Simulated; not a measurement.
# Simulated STM of Fe(110)-(rectangular two-atom cell)-Br, longbridge site, part 4 of 4

What would an STM show on Fe(110)-(rectangular two-atom cell)-Br, longbridge site at several biases?

Plane-wave DFT, PBE, built-in PAW (the session's first sound run).

So far, work function, upper face (eV): step 2 (relaxation, PBE) 4.21; step 3 (images and spectra, PBE) 4.19; step 4 (another functional: hamiltonian.xc = "r2scan") 4.35.

### Step 5. Another functional: hamiltonian.xc = "rpbe"

This step: plane-wave DFT, RPBE, built-in PAW; Tersoff-Hamann images, but for the change named below.

The geometry is kept and the functional is RPBE; other changes against the main runs: but for the change named below files.

input.yaml reads:

```yaml
crystal:
  lattice:
    - [4.058792924, 0.0, 0.0]
    - [0.0, 2.87, 0.0]
    - [0.0, 0.0, 25.2201347418]
  atoms:
    - { symbol: Fe, position: [0.0, 0.0, 0.3370322993], spin: 2.5 }
    - { symbol: Fe, position: [0.5, 0.5, 0.3370322993], spin: 2.5 }
    - { symbol: Fe, position: [0.0, 0.5, 0.4174996117], spin: 2.5 }
    - { symbol: Fe, position: [0.5, 0.0, 0.4174996117], spin: 2.5 }
    - { symbol: Fe, position: [0.0, 0.0, 0.4966331637], spin: 2.5 }
    - { symbol: Fe, position: [0.5, 0.5, 0.4972835876], spin: 2.5 }
    - { symbol: Fe, position: [0.0, 0.5, 0.5747668014], spin: 2.5 }
    - { symbol: Fe, position: [0.5, 0.0, 0.5770910656], spin: 2.5 }
    - { symbol: Br, position: [0.0, 0.0, 0.654163292] }
magnetization:
  spin_polarized: true
kpoints:
  mp_grid: { grid: [16, 20, 1] }
hamiltonian:
  xc: rpbe
scf:
  occupations: { method: fermi_dirac, width: 0.05 }
  convergence: { dr2_threshold: 1.0e-09 }
  n_extra_bands: 20
efield:
  axis: 3
  dipole_correction: true
  ramp_position: 0.97
  ramp_width: 0.06
output:
  band_densities: [{ e_range: [-0.7, 0] }, { e_range: [0, 0.7] }]
  write_potential: true
  write_density: true
  volumetric_format: npy
```

Run with:

```console
$ dft run input.yaml --threads 8 --pin off --max-ram 12288MiB --backend cpu --events-out ev --progress --plain --runs-dir out
```

Numbers of over 12 decimals in the logs are rounded to 6 here.

Output:

```text
[...]
Crystal: 9 atoms, lattice volume = 293.783 Å³
Basis set: ecut = 420 eV, 5757 PW (Γ)
Bands: 88, of which v1, the nominal top of the filled ones, is band 68 counted from 1 (67 counted from 0)
Symmetry: 4 space group operations
k-points: 99 of 320
[...]
Starting moments: Σ|m| = 20 μB on 8 of 9 sites
[...]
SCF iter   1: F=—  HF=-38667.630839 eV  |F-HF|=—  |Δ(HF+E_count)|=         —  Δρ=4.24e-2 (↑2.08e-2 ↓4.24e-2)  dr2=3.74e1  dr2_m=1.81e0  M=19.898 μB ∫|m|=20.152 μB  β_m=1.00  ethr=3.10e-3  p=0.000 e·Å  D=1.40e-6 V/Å  ΔV_dip=-0.00 eV  dr2_dipole=4.96e0  V_vac-E_F(+/−)=7.15/7.15 eV  ⟨swp⟩=10.3  Hψ=90631  notcnv=0  defer=91
[...]
SCF iter  17: F=-38669.713879 eV  HF=-38669.713879 eV  |F-HF|=4.00e-10  |Δ(HF+E_count)|=  5.75e-10  Δρ=2.62e-7 (↑2.62e-7 ↓2.15e-7)  dr2=4.61e-10  dr2_m=3.82e-11  M=20.527 μB ∫|m|=21.565 μB  ethr=1.00e-12  p=0.030 e·Å  D=1.86e-2 V/Å  ΔV_dip=-0.47 eV  dr2_dipole=7.52e-12  V_vac-E_F(+/−)=4.09/4.56 eV  ⟨swp⟩=11.8  Hψ=75174  notcnv=0
SCF 1 converged in 17 iterations: F = -38669.713879 eV  dr2 = 4.61e-10
[...]
SCF converged after 17 iterations
Magnetization: 20.5268 μB (77.7634 up, 57.2366 down)
Absolute magnetization: 21.5655 μB (∫|ρ↑−ρ↓|, with the PAW one-centre terms)
[...]
Per-site moments (μB) at R_I (Å): [(2.716450, 1.025266), (2.710059, 1.025266), (2.455458, 1.013968), (2.508551, 1.019470), (2.379513, 1.005541), (2.498993, 1.019470), (2.490037, 1.005541), (2.824010, 1.019669), (0.079842, 1.016190)]
Free energy (F): -38669.713879 eV
[...]
Internal energy: -38669.649197 eV  (E = F + TS)
E sigma→0 (E₀):  -38669.681538 eV
Entropy (-TS):   -0.064683 eV (-7.187 meV/atom)
Fermi energy:    3.847380 eV
Dipole field:    D = 0.018621 V/Å  (p = 0.030233 e·Å, saw-weighted, corrected)
Work function:   Φ+ = 4.0901 eV   Φ− = 4.5597 eV
[...]
--- Band table (eV; the first three rows and the last of 198) ---
  k-point 0 ↑: bands = [... 64 lower, 2.6123, 2.6493, 2.6793, 2.7356, 2.7443, 2.8378, 2.8608, 3.2667, ... 16 higher]
  k-point 1 ↑: bands = [... 64 lower, 2.6223, 2.6379, 2.6808, 2.7009, 2.7373, 2.8383, 2.9270, 3.2026, ... 16 higher]
  k-point 2 ↑: bands = [... 64 lower, 2.6019, 2.6498, 2.6810, 2.7041, 2.7199, 2.8388, 2.8396, 3.0897, ... 16 higher]
  k-point 98 ↓: bands = [... 64 lower, 5.5532, 5.5727, 5.5802, 5.6818, 5.8101, 5.9806, 5.9887, 6.0112, ... 16 higher]
--- Band densities, each state counted as filled ---
  window                                       electrons  max residual (eV)  cut levels
  e_range: [-0.7, 0]                 4.206250 + 5.015625             3.5e-6           0
  e_range: [0, 0.7]                  1.150000 + 2.621875             4.5e-4           0
```

Wall time 5.9 min (8 threads of Arm Neoverse N1, shared host); peak memory 5 GiB; 46 min of CPU time.

This step gave:

| Quantity | Value |
| --- | --- |
| energy at zero smearing | -38669.6815 eV |
| total moment | 20.53 μB |
| work function, upper face | 4.090 eV |
| work function, lower face | 4.560 eV |
| dipole along the normal | 0.03023 e·Å |
| decay constant at -0.7 V | 1.210 Å⁻¹ |
| decay constant at +0.7 V | 1.114 Å⁻¹ |
| step between the vacuum levels | -0.4696 eV |

Tip height over the top atom over a1 and a2. Constant current at the density 3.119e-05 e/Å^3, sample bias -0.7 V.

Ten even steps from '0' (2.69 Å) to '9' (3.18 Å):
```
999998876654322222345667889999
999998876554322222345567889999
999988776544322222344567788999
999888766543221112234566788899
998887765543211111234556778889
888877665433211011233456677888
888877655432110001123455677888
888776654432100000123445667788
877776654332100000123345667777
777776654322100000122345667777
877776654332100000123345667777
888776654432100000123445667788
888877655432110001123455677888
888877665433211011233456677888
998887765543211111234556778889
999888766543221112234566788899
999988776544322222344567788999
999998876554322222345567889999
999998876654322222345667889999
999998876654322222345667889999
```
Columns: a1 from 0 to 0.967; rows upwards: a2 from 0 to 0.95.

Tip height over the top atom over a1 and a2. Constant current at the density 3.756e-05 e/Å^3, sample bias -0.7 V, tip polarisation 0.4 along the up spin.

Ten even steps from '_' (2.63 Å) to '@' (3.20 Å):
```
@@@@@@@@@@%%%%##****++==--::::::::::--==++****##%%%%@@@@@@@@
@@@@@@@@@@%%%%##**++++==--::::::::::--==++++**##%%%%@@@@@@@@
@@@@@@@@%%%%####**++====--::::..::::--====++**####%%%%@@@@@@
@@@@@@%%%%%%####**++==----::......::----==++**####%%%%%%@@@@
@@@@%%%%%%####**++++==--::..........::--==++++**####%%%%%%@@
%%%%%%%%%%####**++==----::....__....::----==++**####%%%%%%%%
%%%%%%%%####****++==--::....______....::--==++****####%%%%%%
%%%%%%######**++++==--::..__________..::--==++++**######%%%%
%%%%######****++====--::..__________..::--====++****######%%
%%%%######****++==----::..__________..::----==++****######%%
%%%%######****++====--::..__________..::--====++****######%%
%%%%%%######**++++==--::..__________..::--==++++**######%%%%
%%%%%%%%####****++==--::....______....::--==++****####%%%%%%
%%%%%%%%%%####**++==----::....__....::----==++**####%%%%%%%%
@@@@%%%%%%####**++++==--::..........::--==++++**####%%%%%%@@
@@@@@@%%%%%%####**++==----::......::----==++**####%%%%%%@@@@
@@@@@@@@%%%%####**++====--::::..::::--====++**####%%%%@@@@@@
@@@@@@@@@@%%%%##**++++==--::::::::::--==++++**##%%%%@@@@@@@@
@@@@@@@@@@%%%%##****++==--::::::::::--==++****##%%%%@@@@@@@@
@@@@@@@@@@%%%%##****++==--::::::::::--==++****##%%%%@@@@@@@@
```
Columns: a1 from 0 to 0.967; rows upwards: a2 from 0 to 0.95.

Tip height over the top atom over a1 and a2. Constant current at the density 6.502e-05 e/Å^3, sample bias +0.7 V.

Values in Å, 12 rows by 16 columns, each cell a mean:
```
3.17 3.15 3.12 3.07 3.00 2.92 2.84 2.78 2.77 2.81 2.88 2.96 3.04 3.09 3.14 3.16
3.16 3.14 3.11 3.06 2.99 2.92 2.84 2.78 2.76 2.80 2.87 2.95 3.03 3.09 3.13 3.15
3.15 3.13 3.10 3.05 2.98 2.90 2.82 2.76 2.75 2.79 2.86 2.94 3.01 3.07 3.12 3.14
3.13 3.12 3.08 3.03 2.96 2.89 2.81 2.75 2.73 2.77 2.84 2.92 3.00 3.06 3.10 3.13
3.12 3.11 3.07 3.02 2.95 2.87 2.80 2.74 2.72 2.76 2.83 2.91 2.99 3.05 3.09 3.11
3.11 3.10 3.06 3.01 2.95 2.87 2.79 2.73 2.72 2.75 2.82 2.90 2.98 3.04 3.08 3.11
3.12 3.10 3.07 3.02 2.95 2.87 2.79 2.73 2.72 2.76 2.83 2.91 2.98 3.04 3.09 3.11
3.13 3.11 3.08 3.03 2.96 2.88 2.80 2.74 2.73 2.77 2.84 2.92 2.99 3.05 3.10 3.12
3.14 3.13 3.09 3.04 2.97 2.90 2.82 2.76 2.74 2.78 2.85 2.93 3.01 3.07 3.11 3.14
3.16 3.14 3.11 3.06 2.99 2.91 2.83 2.77 2.76 2.80 2.87 2.95 3.02 3.08 3.13 3.15
3.16 3.15 3.12 3.07 3.00 2.92 2.84 2.78 2.77 2.81 2.88 2.96 3.03 3.09 3.14 3.16
3.17 3.15 3.12 3.07 3.00 2.93 2.85 2.79 2.77 2.81 2.88 2.96 3.04 3.10 3.14 3.16
```
Columns: a1 from 0 to 0.967; rows upwards: a2 from 0 to 0.95.

Tip height over the top atom over a1 and a2. Constant current at the density 5.967e-05 e/Å^3, sample bias +0.7 V, tip polarisation 0.4 along the up spin.

Ten even steps from '0' (2.68 Å) to '9' (3.19 Å):
```
999998876543321112334567889999
999998776543221112234567789999
999988776543221112234567788999
999888766543211111234566788899
998887765443211011234456778889
888887665432210001223456678888
888877655432110001123455677888
888777654432100000123445677788
888776654332100000123345667788
887776654322100000122345667778
888776654332100000123345667788
888777654432100000123445677788
888877655432110001123455677888
888887665432210001223456678888
998887765443211011234456778889
999888766543211111234566788899
999988776543221112234567788999
999998776543221112234567789999
999998876543321112334567889999
999998876543321112334567889999
```
Columns: a1 from 0 to 0.967; rows upwards: a2 from 0 to 0.95.

Site moment by atom:

| atom | site moment (μB) |
| --- | --- |
| Fe1 | 2.72 |
| Fe2 | 2.71 |
| Fe3 | 2.46 |
| Fe4 | 2.51 |
| Fe5 | 2.38 |
| Fe6 | 2.50 |
| Fe7 | 2.49 |
| Fe8 | 2.82 |
| Br9 | 0.08 |

The work function comes to 4.09 eV, -0.10 eV from the first level.

### Step 6. A changed input

This step: plane-wave DFT, PBE, built-in PAW; Tersoff-Hamann images.

A run with a changed input: it repeats the earlier run that gave the images with kpoints.mp_grid.grid from [16, 20, 1] to [4, 5, 1]; its output block differs too.

Edit input.yaml of step 5 so:

```diff
@@ -18,5 +18,5 @@
 kpoints:
-  mp_grid: { grid: [16, 20, 1] }
+  mp_grid: { grid: [4, 5, 1] }
 hamiltonian:
-  xc: rpbe
+  xc: pbe
 scf:
```

Output:

```text
[...]
Crystal: 9 atoms, lattice volume = 293.783 Å³
Basis set: ecut = 420 eV, 5757 PW (Γ)
Bands: 88, of which v1, the nominal top of the filled ones, is band 68 counted from 1 (67 counted from 0)
Symmetry: 4 space group operations
k-points: 9 of 20
[...]
Starting moments: Σ|m| = 20 μB on 8 of 9 sites
[...]
SCF iter   1: F=—  HF=-38623.159047 eV  |F-HF|=—  |Δ(HF+E_count)|=         —  Δρ=4.08e-2 (↑2.03e-2 ↓4.08e-2)  dr2=3.76e1  dr2_m=1.42e0  M=19.423 μB ∫|m|=19.650 μB  β_m=1.00  ethr=3.10e-3  p=0.000 e·Å  D=1.40e-6 V/Å  ΔV_dip=-0.00 eV  dr2_dipole=5.68e0  V_vac-E_F(+/−)=7.24/7.24 eV  ⟨swp⟩=10.2  Hψ=8169  notcnv=0  defer=6
[...]
SCF iter  18: F=-38624.883513 eV  HF=-38624.883513 eV  |F-HF|=7.93e-10  |Δ(HF+E_count)|=  2.91e-11  Δρ=1.64e-7 (↑1.16e-7 ↓1.64e-7)  dr2=7.08e-10  dr2_m=6.25e-12  M=20.431 μB ∫|m|=21.311 μB  ethr=1.00e-12  p=0.043 e·Å  D=2.66e-2 V/Å  ΔV_dip=-0.67 eV  dr2_dipole=2.54e-10  V_vac-E_F(+/−)=4.10/4.77 eV  ⟨swp⟩=12.2  Hψ=6296  notcnv=0
SCF 1 converged in 18 iterations: F = -38624.883513 eV  dr2 = 7.08e-10
[...]
SCF converged after 18 iterations
Magnetization: 20.4306 μB (77.7153 up, 57.2847 down)
Absolute magnetization: 21.3116 μB (∫|ρ↑−ρ↓|, with the PAW one-centre terms)
[...]
Per-site moments (μB) at R_I (Å): [(2.715314, 1.025266), (2.695838, 1.025266), (2.467087, 1.013968), (2.524177, 1.019470), (2.337681, 1.005541), (2.504670, 1.019470), (2.380580, 1.005541), (2.795554, 1.019669), (0.052871, 1.016190)]
Free energy (F): -38624.883513 eV
[...]
Internal energy: -38624.811672 eV  (E = F + TS)
E sigma→0 (E₀):  -38624.847593 eV
Entropy (-TS):   -0.071841 eV (-7.982 meV/atom)
Fermi energy:    3.741640 eV
Dipole field:    D = 0.026631 V/Å  (p = 0.043236 e·Å, saw-weighted, corrected)
Work function:   Φ+ = 4.0991 eV   Φ− = 4.7707 eV
[...]
--- Band table (eV; the first three rows and the last of 18) ---
  k-point 0 ↑: bands = [... 64 lower, 2.5159, 2.5633, 2.5848, 2.6442, 2.6563, 2.7479, 2.7712, 3.1641, ... 16 higher]
  k-point 1 ↑: bands = [... 64 lower, 2.4419, 2.5091, 2.5904, 2.6436, 2.6549, 2.6679, 2.7065, 2.7548, ... 16 higher]
  k-point 2 ↑: bands = [... 64 lower, 2.4667, 2.4888, 2.5204, 2.6000, 2.6217, 2.6480, 2.7649, 2.7995, ... 16 higher]
  k-point 8 ↓: bands = [... 64 lower, 5.3279, 5.3586, 5.3929, 5.4352, 5.5873, 5.5977, 5.7284, 5.7526, ... 16 higher]
--- Band densities, each state counted as filled ---
  window                                       electrons  max residual (eV)  cut levels
  e_range: [-0.7, 0]                 4.350000 + 4.550000             3.7e-6           0
  e_range: [0, 0.7]                  1.200000 + 2.850000             1.0e-4           0
```

Elapsed: 34 s, on 8 threads; peak memory 1.4 GiB.

| quantity | this run | earlier run | difference |
| --- | --- | --- | --- |
| work function, upper face (eV) | 4.099 | 4.194 | -0.095 |
| work function, lower face (eV) | 4.771 | 4.724 | 0.046 |
| dipole along the normal (e·Å) | 0.04324 | 0.03411 | 0.0091 |
| total moment (μB) | 20.43 | 20.26 | 0.17 |
| decay constant at -0.7 V (Å⁻¹) | 1.188 | 1.226 | -0.038 |
| corrugation at -0.7 V, setpoint from 3 Å (Å) | 0.3947 | 0.4962 | -0.10 |
| corrugation at -0.7 V, setpoint from 3 Å, polarised tip (Å) | 0.4386 | 0.5641 | -0.13 |
| decay constant at +0.7 V (Å⁻¹) | 1.138 | 1.131 | 0.0077 |
| corrugation at +0.7 V, setpoint from 3 Å (Å) | 0.5412 | 0.4543 | 0.087 |

What moves beyond 0.01 in its unit (for the dipole 0.5 % and 5e-5 e·Å, for corrugations under 0.1 Å a tenth of their size): dipole along the normal (+0.00913 e·Å), corrugation at -0.7 V, setpoint from 3 Å, polarised tip (-0.125 Å), corrugation at -0.7 V, setpoint from 3 Å (-0.102 Å), work function, upper face (-0.0954 eV) and corrugation at +0.7 V, setpoint from 3 Å (+0.0869 Å), among others.

The change shows in the results, which are not taken further.

### Step 7. Varying the input

Another changed input: it repeats the earlier run that gave the images with efield.amplitude to -0.05 and efield.dipole_correction from true to false; its output block differs too.

Edit input.yaml of step 6 so:

```diff
@@ -18,3 +18,3 @@
 kpoints:
-  mp_grid: { grid: [4, 5, 1] }
+  mp_grid: { grid: [16, 20, 1] }
 hamiltonian:
@@ -27,5 +27,6 @@
   axis: 3
-  dipole_correction: true
+  dipole_correction: false
   ramp_position: 0.97
   ramp_width: 0.06
+  amplitude: -0.05
 output:
```

Output:

```text
[...]
Crystal: 9 atoms, lattice volume = 293.783 Å³
Basis set: ecut = 420 eV, 5757 PW (Γ)
Bands: 88, of which v1, the nominal top of the filled ones, is band 68 counted from 1 (67 counted from 0)
Symmetry: 4 space group operations
k-points: 99 of 320
[...]
Starting moments: Σ|m| = 20 μB on 8 of 9 sites
[...]
SCF iter   1: F=—  HF=-38623.025985 eV  |F-HF|=—  |Δ(HF+E_count)|=         —  Δρ=4.24e-2 (↑2.01e-2 ↓4.24e-2)  dr2=3.23e1  dr2_m=1.64e0  M=19.688 μB ∫|m|=19.905 μB  β_m=0.30  ethr=3.10e-3  p=0.000 e·Å  V_vac-E_F(+/−)=6.60/7.76 eV  ⟨swp⟩=10.3  Hψ=90755  notcnv=0  defer=94
[...]
SCF iter  17: F=-38624.867520 eV  HF=-38624.867520 eV  |F-HF|=1.46e-10  |Δ(HF+E_count)|=  2.04e-10  Δρ=1.83e-7 (↑1.83e-7 ↓1.23e-7)  dr2=1.86e-10  dr2_m=2.10e-11  M=20.262 μB ∫|m|=21.164 μB  ethr=1.00e-12  p=-0.001 e·Å  V_vac-E_F(+/−)=3.84/4.99 eV  ⟨swp⟩=12.1  Hψ=74976  notcnv=0
SCF 1 converged in 17 iterations: F = -38624.867520 eV  dr2 = 1.86e-10
[...]
SCF converged after 17 iterations
Magnetization: 20.2617 μB (77.6308 up, 57.3692 down)
Absolute magnetization: 21.1639 μB (∫|ρ↑−ρ↓|, with the PAW one-centre terms)
[...]
Per-site moments (μB) at R_I (Å): [(2.677739, 1.025266), (2.668812, 1.025266), (2.407701, 1.013968), (2.463611, 1.019470), (2.320902, 1.005541), (2.452684, 1.019470), (2.447664, 1.005541), (2.797011, 1.019669), (0.080803, 1.016190)]
Free energy (F): -38624.867520 eV
[...]
Internal energy: -38624.797299 eV  (E = F + TS)
E sigma→0 (E₀):  -38624.832409 eV
Entropy (-TS):   -0.070221 eV (-7.802 meV/atom)
Fermi energy:    3.730013 eV
Dipole field:    D = -0.000707 V/Å  (p = -0.001148 e·Å, saw-weighted)
Work function:   not extracted (applied field tilts the vacuum); planar V_es + V_field profile in the machine report
[...]
--- Band table (eV; the first three rows and the last of 198) ---
  k-point 0 ↑: bands = [... 64 lower, 2.5335, 2.5957, 2.6002, 2.6597, 2.6687, 2.7617, 2.7995, 3.1971, ... 16 higher]
  k-point 1 ↑: bands = [... 64 lower, 2.5438, 2.5832, 2.6036, 2.6245, 2.6626, 2.7623, 2.8591, 3.1257, ... 16 higher]
  k-point 2 ↑: bands = [... 64 lower, 2.5444, 2.5720, 2.6067, 2.6235, 2.6479, 2.7629, 2.7640, 3.0084, ... 16 higher]
  k-point 98 ↓: bands = [... 64 lower, 5.3661, 5.4052, 5.4103, 5.5086, 5.6151, 5.8033, 5.8225, 5.8307, ... 16 higher]
--- Band densities, each state counted as filled ---
  window                                       electrons  max residual (eV)  cut levels
  e_range: [-0.7, 0]                 4.415625 + 4.828125             4.0e-6           0
  e_range: [0, 0.7]                  1.234375 + 2.678125             4.6e-4           0
```

It took 5.9 min on 8 threads; peak memory 5 GiB; 47 min of CPU time.

| quantity | this run | earlier run | difference |
| --- | --- | --- | --- |
| dipole along the normal (e·Å) | -0.001148 | 0.03411 | -0.035 |
| total moment (μB) | 20.26 | 20.26 | 0.0019 |
| decay constant at -0.7 V (Å⁻¹) | 1.204 | 1.226 | -0.022 |
| corrugation at -0.7 V, setpoint from 3 Å (Å) | 0.4978 | 0.4962 | 0.0016 |
| corrugation at -0.7 V, setpoint from 3 Å, polarised tip (Å) | 0.5665 | 0.5641 | 0.0024 |
| decay constant at +0.7 V (Å⁻¹) | 1.107 | 1.131 | -0.024 |
| corrugation at +0.7 V, setpoint from 3 Å (Å) | 0.4557 | 0.4543 | 0.0013 |

The applied field differs between the two, so the dipoles differ in any case.

With the dipole correction off, the periodic images add a field of their own to the typed one.

Besides the dipole, what moves beyond 0.01 in its unit (for the dipole 0.5 % and 5e-5 e·Å, for corrugations under 0.1 Å a tenth of their size): decay constant at +0.7 V (-0.0236 Å⁻¹) and decay constant at -0.7 V (-0.022 Å⁻¹).

These numbers are not those of the isolated slab.

### Step 8. Summary of results

```
work function                                                         : 4.19 eV
filled states, sample bias -0.2 V, setpoint the mean density at 3 Å   : corrugation 0.47 Å, highest over Br
filled states, sample bias -0.2 V, setpoint the mean density at 4.5 Å : corrugation 0.17 Å, highest over Br
filled states, sample bias -0.7 V, setpoint the mean density at 3 Å   : corrugation 0.50 Å, highest over Br
filled states, sample bias -0.7 V, setpoint the mean density at 4.5 Å : corrugation 0.19 Å, highest over Br
filled states, sample bias -1.5 V, setpoint the mean density at 3 Å   : corrugation 0.44 Å, highest over Br
filled states, sample bias -1.5 V, setpoint the mean density at 4.5 Å : corrugation 0.17 Å, highest over Br
empty states, sample bias +0.2 V, setpoint the mean density at 3 Å    : corrugation 0.45 Å, highest over Br
empty states, sample bias +0.2 V, setpoint the mean density at 4.5 Å  : corrugation 0.16 Å, highest over Br
empty states, sample bias +0.7 V, setpoint the mean density at 3 Å    : corrugation 0.45 Å, highest over Br
empty states, sample bias +0.7 V, setpoint the mean density at 4.5 Å  : corrugation 0.18 Å, highest over Br
empty states, sample bias +1.5 V, setpoint the mean density at 3 Å    : corrugation 0.37 Å, highest over Br
empty states, sample bias +1.5 V, setpoint the mean density at 4.5 Å  : corrugation 0.11 Å, highest over Br
```

The bright spots lie over Br in the filled states and over Br in the empty states, with corrugations from 0.11 to 0.50 Å. Between 3 and 5 Å the density falls as exp(−2κz) with κ from 1.06 to 1.26 Å⁻¹, so the current drops by a factor of 8.4 to 13 per ångström. A spin-polarised tip changes the corrugation; over all biases run the largest change is from 0.47 to 0.54 Å. The Tersoff-Hamann model takes an s-wave tip and leaves out forces between tip and sample. The in-plane cell was held at the value typed in, not relaxed. The magnetic order is the one reached from the typed start; other orders were not compared. Spin-orbit coupling is left out.

[Logs are printed without paths, hosts, clocks, repeated set-up lines and the standing remarks that a program may print on its own settings, such as how far it seeks lower states.]

[Hosts, paths, dates, database ids (printed as entryN), source tags and the programs' standing remarks are cut or masked in the printed files.]
